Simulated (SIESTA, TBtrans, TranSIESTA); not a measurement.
**Green-function transport: 11 atomic layers of ZnS(001), S-terminated, between Pt(100) leads (relaxed at zero bias, lead layers held)**

A study of how the conductance of 11 atomic layers of ZnS(001), S-terminated, between Pt(100) leads (relaxed at zero bias, lead layers held) changes with the level of theory. The current runs along the third cell vector; the first and last atoms are layers of the leads.

Main program and level: SIESTA 5.4.2, TranSIESTA 5.4.2 and TBtrans 5.4.2; PBE, numerical atomic orbitals (DZP), PseudoDojo norm-conserving files converted to PSML; other levels are named step by step, in the first sound run; inputs show where later runs differ.

## 1. The structure

The cell holds 37 atoms: 26 Pt, 6 S and 5 Zn. Its edges and angles: a = 3.970 Å, b = 3.970 Å, c = 40.082 Å, α = 90.0°, β = 90.0°, γ = 90.0°. Regions: left electrode layer, 8 atoms (8 Pt); scattering region, 21 atoms (10 Pt, 6 S and 5 Zn); right electrode layer, 8 atoms (8 Pt). The structure's axis is c.

## 2. Relaxing the channel

The cell was put together by a script, and a conductance hangs on how the channel binds, so the channel relaxes first, in a cell of fixed length. The input lists the atoms that are held; the electrode layers are among them, since they must match the electrode run.

The input, RELAX.fdf:

```
SystemLabel RELAX
NumberOfAtoms 37
NumberOfSpecies 3
%block ChemicalSpeciesLabel
  1 78 Pt
  2 16 S
  3 30 Zn
%endblock ChemicalSpeciesLabel
LatticeConstant 1.0 Ang
%block LatticeVectors
  3.970000 0.000000 0.000000
  0.000000 3.970000 0.000000
  0.000000 0.000000 40.081613
%endblock LatticeVectors
AtomicCoordinatesFormat Ang
%block AtomicCoordinatesAndAtomicSpecies
  0.000000 0.000000 0.992500 1
  1.985000 1.985000 0.992500 1
  1.985000 0.000000 2.977500 1
  0.000000 1.985000 2.977500 1
  0.000000 0.000000 4.962500 1
  1.985000 1.985000 4.962500 1
  1.985000 0.000000 6.947500 1
  0.000000 1.985000 6.947500 1
  0.000000 0.000000 8.932500 1
  1.985000 1.985000 8.932500 1
  1.985000 0.000000 10.917500 1
  0.000000 1.985000 10.917500 1
  0.000000 0.000000 12.420788 2
  1.985000 0.000000 13.746292 3
  1.985000 1.985000 15.071796 2
  0.000000 1.985000 16.397299 3
  0.000000 0.000000 17.722803 2
  1.985000 0.000000 19.048307 3
  1.985000 1.985000 20.373810 2
  0.000000 1.985000 21.699314 3
  0.000000 0.000000 23.024818 2
  1.985000 0.000000 24.350322 3
  1.985000 1.985000 25.675825 2
  1.985000 0.000000 27.179113 1
  0.000000 1.985000 27.179113 1
  0.000000 0.000000 29.164113 1
  1.985000 1.985000 29.164113 1
  1.985000 0.000000 31.149113 1
  0.000000 1.985000 31.149113 1
  0.000000 0.000000 33.134113 1
  1.985000 1.985000 33.134113 1
  1.985000 0.000000 35.119113 1
  0.000000 1.985000 35.119113 1
  0.000000 0.000000 37.104113 1
  1.985000 1.985000 37.104113 1
  1.985000 0.000000 39.089113 1
  0.000000 1.985000 39.089113 1
%endblock AtomicCoordinatesAndAtomicSpecies
XC.Functional GGA
XC.Authors PBE
PAO.BasisSize DZP
PAO.EnergyShift 0.01 Ry
PAO.SplitNorm 0.15
Mesh.Cutoff 250 Ry
ElectronicTemperature 800 K
Spin non-polarized
MaxSCFIterations 70
SCF.MustConverge true
SCF.DM.Tolerance 0.001
SCF.H.Tolerance 0.01 eV
SCF.Mixer.Method Pulay
SCF.Mixer.Weight 0.05
SCF.Mixer.History 10
WriteMullikenPop 1
%block kgrid.MonkhorstPack
  5 0 0 0.0
  0 5 0 0.0
  0 0 1 0.0
%endblock kgrid.MonkhorstPack
Diag.ParallelOverK true
MD.TypeOfRun Broyden
MD.Steps 16
MD.MaxForceTol 0.08 eV/Ang
MD.MaxDispl 0.15 Ang
Geometry.Must.Converge false
WriteForces true
WriteMDXmol true
%block Geometry.Constraints
  atom [1 -- 8]
  atom [30 -- 37]
%endblock Geometry.Constraints
```

Run with:

```console
> OMP_NUM_THREADS=1 mpirun -n 4 siesta RELAX.fdf > relax.out
```

Output:

```text
[set-up: chosen lines alone; mixer, timer, moment and ruler lines and repeats of a warning are left out throughout]
                           *  WELCOME TO SIESTA  *
reinit: Reading from file RELAX.fdf
reinit: System Label: RELAX
Semicore shell(s) with  8 electrons included in the valence for Pt
Semicore shell(s) with  8 electrons included in the valence for Zn
%block PAO.Basis                 # Define Basis set
# WARNING: This information might be incomplete!
Pt                    5                    # Species label, number of l-shells
 n=5   0   1                         # n, l, Nzeta
   2.496
   1.000
 n=6   0   2                         # n, l, Nzeta
   6.393      4.658
   1.000      1.000
 n=5   1   1                         # n, l, Nzeta
   2.949
   1.000
 n=6   1   1                         # n, l, Nzeta
   6.393
   1.000
 n=5   2   2                         # n, l, Nzeta
   4.859      3.270
   1.000      1.000
S                     2                    # Species label, number of l-shells
 n=3   0   2                         # n, l, Nzeta
   4.449      3.085
   1.000      1.000
 n=3   1   2 P   1                   # n, l, Nzeta, Polarization, NzetaPol
   5.501      3.851
   1.000      1.000
Zn                    5                    # Species label, number of l-shells
 n=3   0   1                         # n, l, Nzeta
   2.063
   1.000
 n=4   0   2                         # n, l, Nzeta
   5.524      3.917
   1.000      1.000
 n=3   1   1                         # n, l, Nzeta
   2.281
   1.000
 n=4   1   1                         # n, l, Nzeta
   5.524
   1.000
 n=3   2   2                         # n, l, Nzeta
   3.525      2.132
   1.000      1.000
%endblock PAO.Basis
siesta: System type = bulk
initatomlists: Number of atoms, orbitals, and projectors:     37   667  1030
redata: Spin configuration                          = none
redata: Mesh Cutoff                                 =   250.0000 Ry
redata: Max. number of SCF Iter                     =       70
Total number of electrons:   604.000000
siesta: k-grid: Number of k-points = 13
  [ 1 -- 8 ]
  [ 30 -- 37 ]
                        Begin Broyden opt. move =      0
Attempting to read DM from file... Failed...
InitMesh: MESH = 40 x 40 x 384 = 614400
InitMesh: Mesh cutoff (required, used) =   250.000   253.673 Ry
[...]
iscf     Eharris(eV)        E_KS(eV)     FreeEng(eV)     dDmax    Ef(eV) dHmax(eV)
   scf:    1  -122014.142128  -122396.875629  -122397.705415  1.110053  0.404964 50.520959
   scf:    2  -107539.627273  -117727.020540  -117727.711752  0.673238 -0.069437488.187369
   scf:    3  -123099.586124  -122475.406123  -122476.199131  0.463857  0.026321 44.398784
   scf:    4  -121978.951422  -122371.087683  -122371.836688  0.204289 -0.213414 99.504608
   scf:    5  -122374.233175  -122470.147246  -122470.899945  0.272398 -0.455866 74.362331
   scf:    6  -122113.843876  -122428.242577  -122428.982909  0.162731 -0.545958 91.170709
   scf:    7  -122574.754533  -122579.107985  -122579.905450  0.306580 -1.215877 17.354996
   scf:    8  -122593.135732  -122588.286111  -122589.078591  0.140980 -1.627478 14.587854
   scf:    9  -122589.370894  -122590.288741  -122591.082982  0.042295 -1.681828 12.425604
   scf:   10  -122579.689840  -122588.950065  -122589.759599  0.101032 -1.886018 21.116683
   scf:   11  -122600.848467  -122596.288759  -122597.098059  0.029440 -1.812927  9.373415
   scf:   12  -122599.575227  -122598.292130  -122599.104538  0.031636 -1.848812  5.722210
[... 105 or more further cycles, with the geometry moves between them ...]
   scf:    6  -122588.144132  -122565.718374  -122566.522477  0.087314 -2.012225 42.492996
   scf:    7  -122604.902791  -122588.996865  -122589.802251  0.035319 -2.014320 22.895384
   scf:    8  -122602.451965  -122597.027814  -122597.832701  0.019507 -2.006461 11.447333
   scf:    9  -122599.195888  -122598.185711  -122598.990391  0.004562 -2.000858  8.938956
   scf:   10  -122598.620090  -122598.408679  -122599.213421  0.001408 -1.996275  8.506312
   scf:   11  -122599.626628  -122599.063215  -122599.867896  0.003670 -1.990759  6.336584
   scf:   12  -122600.033899  -122599.951081  -122600.755101  0.010349 -1.971716  0.405036
   scf:   13  -122599.928886  -122599.945541  -122600.749589  0.003129 -1.963570  0.766545
   scf:   14  -122599.959958  -122599.956838  -122600.760752  0.001682 -1.962795  0.131211
   scf:   15  -122599.957303  -122599.957261  -122600.761092  0.000297 -1.962787  0.023897
   scf:   16  -122599.957346  -122599.957312  -122600.761116  0.000169 -1.962695  0.011586
   scf:   17  -122599.957279  -122599.957297  -122600.761123  0.000106 -1.962442  0.007446
SCF Convergence by DM+H criterion
max |DM_out - DM_in|         :     0.0001058788
max |H_out - H_in|      (eV) :     0.0074461011
SCF cycle converged after 17 iterations
[...]
siesta: E_KS(eV) =          -122599.9573
[...]
Max    0.078100    constrained
[...]
outcoor: Relaxed atomic coordinates (Ang):
[...]
siesta: Final energy (eV):
siesta:  Band Struct. =  -19824.126126
siesta:       Kinetic =   39600.866069
siesta:       Hartree =  142392.542200
siesta:         Edftu =       0.000000
siesta:       Eso     =       0.000000
siesta:    Ext. field =       0.000000
siesta:         Exch. =  -19160.053781
siesta:         Corr. =   -1226.307730
siesta:     Bulk bias =       0.000000
siesta:   Exch.-corr. =  -20386.361510
siesta:  Ion-electron = -328212.855731
siesta:       Ion-ion =   44005.851675
siesta:       Ekinion =       0.000000
siesta: D3 dispersion =       0.000000
siesta:         Total = -122599.957297
siesta:         Fermi =      -1.962442
[...]
WARNING: BASIS_ENTHALPY and BASIS_HARRIS_ENTHALPY files are deprecated. They will be removed in future releases.
[...]
Job completed
Job completed
```

Elapsed: 13 min, on 4 MPI ranks of Arm Neoverse V1, shared host; peak memory 1.3 GiB.

Step by step:

| step | energy less that of the first step (eV) |
| --- | --- |
| 1 | 0.0000 |
| 2 | -0.0594 |
| 3 | -0.1645 |
| 4 | -0.1993 |
| 5 | -0.2107 |
| 6 | -0.2194 |

The atoms that moved most (Å):

| atom | dx | dy | dz | length |
| --- | --- | --- | --- | --- |
| Pt12 | 0.000 | 0.000 | 0.141 | 0.141 |
| Pt25 | 0.000 | 0.000 | -0.139 | 0.139 |
| Pt24 | 0.000 | 0.000 | 0.091 | 0.091 |
| Pt11 | 0.000 | 0.000 | -0.085 | 0.085 |
| Pt26 | 0.000 | 0.000 | 0.069 | 0.069 |
| Pt10 | 0.000 | 0.000 | -0.058 | 0.058 |
| S13 | 0.000 | 0.000 | 0.051 | 0.051 |
| S23 | 0.000 | 0.000 | -0.050 | 0.050 |

The relaxed structure:

```cif
data_structure
_symmetry_space_group_name_H-M 'P 1'
_symmetry_Int_Tables_number 1
_cell_length_a 3.9700
_cell_length_b 3.9700
_cell_length_c 40.0816
_cell_angle_alpha 90.000
_cell_angle_beta 90.000
_cell_angle_gamma 90.000
_cell_volume 631.72
loop_
_atom_site_label
_atom_site_type_symbol
_atom_site_fract_x
_atom_site_fract_y
_atom_site_fract_z
_atom_site_occupancy
Pt1 Pt 0.00000 0.00000 0.02476 1
Pt2 Pt 0.50000 0.50000 0.02476 1
Pt3 Pt 0.50000 0.00000 0.07429 1
Pt4 Pt 0.00000 0.50000 0.07429 1
Pt5 Pt 0.00000 0.00000 0.12381 1
Pt6 Pt 0.50000 0.50000 0.12381 1
Pt7 Pt 0.50000 0.00000 0.17333 1
Pt8 Pt 0.00000 0.50000 0.17333 1
Pt9 Pt 0.00000 0.00000 0.22350 1
Pt10 Pt 0.50000 0.50000 0.22141 1
Pt11 Pt 0.50000 0.00000 0.27025 1
Pt12 Pt 0.00000 0.50000 0.27590 1
S13 S 0.00000 0.00000 0.31116 1
Zn14 Zn 0.50000 0.00000 0.34376 1
S15 S 0.50000 0.50000 0.37649 1
Zn16 Zn 0.00000 0.50000 0.40937 1
S17 S 0.00000 0.00000 0.44226 1
Zn18 Zn 0.50000 0.00000 0.47523 1
S19 S 0.50000 0.50000 0.50821 1
Zn20 Zn 0.00000 0.50000 0.54110 1
S21 S 0.00000 0.00000 0.57398 1
Zn22 Zn 0.50000 0.00000 0.60674 1
S23 S 0.50000 0.50000 0.63935 1
Pt24 Pt 0.50000 0.00000 0.68037 1
Pt25 Pt 0.00000 0.50000 0.67462 1
Pt26 Pt 0.00000 0.00000 0.72933 1
Pt27 Pt 0.50000 0.50000 0.72718 1
Pt28 Pt 0.50000 0.00000 0.77724 1
Pt29 Pt 0.00000 0.50000 0.77772 1
Pt30 Pt 0.00000 0.00000 0.82667 1
Pt31 Pt 0.50000 0.50000 0.82667 1
Pt32 Pt 0.50000 0.00000 0.87619 1
Pt33 Pt 0.00000 0.50000 0.87619 1
Pt34 Pt 0.00000 0.00000 0.92571 1
Pt35 Pt 0.50000 0.50000 0.92571 1
Pt36 Pt 0.50000 0.00000 0.97524 1
Pt37 Pt 0.00000 0.50000 0.97524 1
```

Numbers from this step:

```yaml
free_energy: -122600.7611 eV
fermi_energy: -1.962 eV
orbitals: 667
largest_force_component_on_a_free_atom: 0.0781 eV/Å
geometry_steps: 7
```

The path lists 6 of the run's 7 geometries; the energy of the last one is missing from the table. From the first geometry to the last the energy changes by -0.229 eV.

## 3. The electrode

This step: PBE, numerical atomic orbitals (DZP), PseudoDojo norm-conserving files converted to PSML; periodic bulk run (SIESTA 5.4.2).

System of this step: principal layer of the lead. Symmetry: Fm-3m, No. 225, cubic system. Conventional cell: a = 3.970 Å, b = 3.970 Å, c = 3.970 Å, α = 90.00°, β = 90.00°, γ = 90.00°. Pt has 12 Pt at 2.81 Å nearest.

First the electrode alone: a periodic run of one principal layer, saved for the self-energies. Its Fermi level is the reference for all that follows.

The input, ELEC.fdf:

```
SystemLabel ELEC
NumberOfAtoms 8
NumberOfSpecies 3
%block ChemicalSpeciesLabel
  1 78 Pt
  2 16 S
  3 30 Zn
%endblock ChemicalSpeciesLabel
LatticeConstant 1.0 Ang
%block LatticeVectors
  3.970000 0.000000 0.000000
  0.000000 3.970000 0.000000
  0.000000 0.000000 7.940000
%endblock LatticeVectors
AtomicCoordinatesFormat Ang
%block AtomicCoordinatesAndAtomicSpecies
  0.000000 0.000000 0.992500 1
  1.985000 1.985000 0.992500 1
  1.985000 0.000000 2.977500 1
  0.000000 1.985000 2.977500 1
  0.000000 0.000000 4.962500 1
  1.985000 1.985000 4.962500 1
  1.985000 0.000000 6.947500 1
  0.000000 1.985000 6.947500 1
%endblock AtomicCoordinatesAndAtomicSpecies
XC.Functional GGA
XC.Authors PBE
PAO.BasisSize DZP
PAO.EnergyShift 0.01 Ry
PAO.SplitNorm 0.15
Mesh.Cutoff 300 Ry
ElectronicTemperature 300 K
Spin non-polarized
MaxSCFIterations 200
SCF.MustConverge true
SCF.DM.Tolerance 0.0001
SCF.H.Tolerance 0.001 eV
SCF.Mixer.Method Pulay
SCF.Mixer.Weight 0.05
SCF.Mixer.History 10
WriteMullikenPop 1
%block kgrid.MonkhorstPack
  8 0 0 0.0
  0 8 0 0.0
  0 0 12 0.0
%endblock kgrid.MonkhorstPack
Diag.ParallelOverK true
TS.HS.Save true
TS.DE.Save true
```

Run with:

```console
> OMP_NUM_THREADS=1 mpirun -n 4 siesta ELEC.fdf > dzp.lead.out
```

Output:

```text
[set-up: chosen lines alone; mixer, timer, moment and ruler lines and repeats of a warning are left out throughout]
                           *  WELCOME TO SIESTA  *
reinit: Reading from file ELEC.fdf
reinit: System Label: ELEC
Semicore shell(s) with  8 electrons included in the valence for Pt
Semicore shell(s) with  8 electrons included in the valence for Zn
%block PAO.Basis                 # Define Basis set
# WARNING: This information might be incomplete!
Pt                    5                    # Species label, number of l-shells
 n=5   0   1                         # n, l, Nzeta
   2.496
   1.000
 n=6   0   2                         # n, l, Nzeta
   6.393      4.658
   1.000      1.000
 n=5   1   1                         # n, l, Nzeta
   2.949
   1.000
 n=6   1   1                         # n, l, Nzeta
   6.393
   1.000
 n=5   2   2                         # n, l, Nzeta
   4.859      3.270
   1.000      1.000
S                     2                    # Species label, number of l-shells
 n=3   0   2                         # n, l, Nzeta
   4.449      3.085
   1.000      1.000
 n=3   1   2 P   1                   # n, l, Nzeta, Polarization, NzetaPol
   5.501      3.851
   1.000      1.000
Zn                    5                    # Species label, number of l-shells
 n=3   0   1                         # n, l, Nzeta
   2.063
   1.000
 n=4   0   2                         # n, l, Nzeta
   5.524      3.917
   1.000      1.000
 n=3   1   1                         # n, l, Nzeta
   2.281
   1.000
 n=4   1   1                         # n, l, Nzeta
   5.524
   1.000
 n=3   2   2                         # n, l, Nzeta
   3.525      2.132
   1.000      1.000
%endblock PAO.Basis
siesta: System type = bulk
initatomlists: Number of atoms, orbitals, and projectors:      8   152   256
redata: Spin configuration                          = none
redata: Mesh Cutoff                                 =   300.0000 Ry
redata: Max. number of SCF Iter                     =      200
Total number of electrons:   144.000000
siesta: k-grid: Number of k-points = 424
Attempting to read DM from file... Failed...
InitMesh: MESH = 48 x 48 x 90 = 207360
InitMesh: Mesh cutoff (required, used) =   300.000   355.096 Ry
[...]
iscf     Eharris(eV)        E_KS(eV)     FreeEng(eV)     dDmax    Ef(eV) dHmax(eV)
   scf:    1   -28371.127373   -28402.120645   -28402.149347  1.024533  0.466691  9.488851
   scf:    2   -28409.007988   -28405.614736   -28405.644278  0.077536  0.211273  8.510720
   scf:    3   -28426.274392   -28419.865586   -28419.902505  0.588561 -2.044163  0.101860
   scf:    4   -28419.871325   -28419.872344   -28419.909075  0.014690 -1.982768  0.155258
   scf:    5   -28419.874592   -28419.873744   -28419.911260  0.011533 -2.054573  0.011317
   scf:    6   -28419.873745   -28419.873745   -28419.911264  0.000118 -2.055221  0.009503
   scf:    7   -28419.873738   -28419.873744   -28419.911273  0.000676 -2.060501  0.000355
mix: Pulay -- inversion failed, > SVD [rank/size] 3 / 6
   scf:    8   -28419.873744   -28419.873744   -28419.911273  0.000019 -2.060435  0.000077
SCF Convergence by DM+H criterion
max |DM_out - DM_in|         :     0.0000192685
max |H_out - H_in|      (eV) :     0.0000774602
SCF cycle converged after 8 iterations
[...]
siesta: E_KS(eV) =           -28419.8737
[...]
Max    0.005025    constrained
[...]
siesta: Final energy (eV):
siesta:  Band Struct. =   -4672.665857
siesta:       Kinetic =    8100.713363
siesta:       Hartree =    4254.473955
siesta:         Edftu =       0.000000
siesta:       Eso     =       0.000000
siesta:    Ext. field =       0.000000
siesta:         Exch. =   -4855.865259
siesta:         Corr. =    -313.940213
siesta:     Bulk bias =       0.000000
siesta:   Exch.-corr. =   -5169.805471
siesta:  Ion-electron =  -17576.542011
siesta:       Ion-ion =  -18028.713579
siesta:       Ekinion =       0.000000
siesta: D3 dispersion =       0.000000
siesta:         Total =  -28419.873744
siesta:         Fermi =      -2.060435
[...]
WARNING: BASIS_ENTHALPY and BASIS_HARRIS_ENTHALPY files are deprecated. They will be removed in future releases.
[...]
Mulliken Atomic Populations:
Atom #   charge [q] valence [e]  Species
     1     0.000000   18.000000  Pt
     2    -0.000000   18.000000  Pt
     3     0.000000   18.000000  Pt
     4    -0.000000   18.000000  Pt
     5     0.000000   18.000000  Pt
     6    -0.000000   18.000000  Pt
     7     0.000000   18.000000  Pt
     8    -0.000000   18.000000  Pt
--------------------
 Total     0.000000
[...]
Job completed
Job completed
```

Run time: 26 s. Hardware: 4 MPI ranks; peak memory 0.83 GiB.

Numbers from this step:

| Item | Value |
| --- | --- |
| free energy | -28419.9113 eV |
| Fermi energy | -2.060 eV |
| orbitals | 152 |
| largest coupling past the next principal layer | 0 eV |

SIESTA lists orbital radii in bohr. The longest on the lead's atoms, 6.39 bohr, is 3.38 Å, so two such orbitals overlap up to 6.77 Å; the nearest atoms of layers two apart are 10.12 Å apart. The projectors of the pseudopotentials let the Hamiltonian reach a little farther than the overlap.

The open system couples each principal layer to its neighbours alone. The stored Hamiltonian has no element past the next layer.

[end of part 1 of 4]

[Logs are printed without paths, hosts, clocks, repeated set-up lines and the standing remarks that a program may print on its own settings, such as how far it seeks lower states.]

[Hosts, paths, dates, database ids (printed as entryN), source tags and the programs' standing remarks are cut or masked in the printed files.]

[The hand estimate by Mott's formula is printed only where it lies within 25 % of the full integral.]
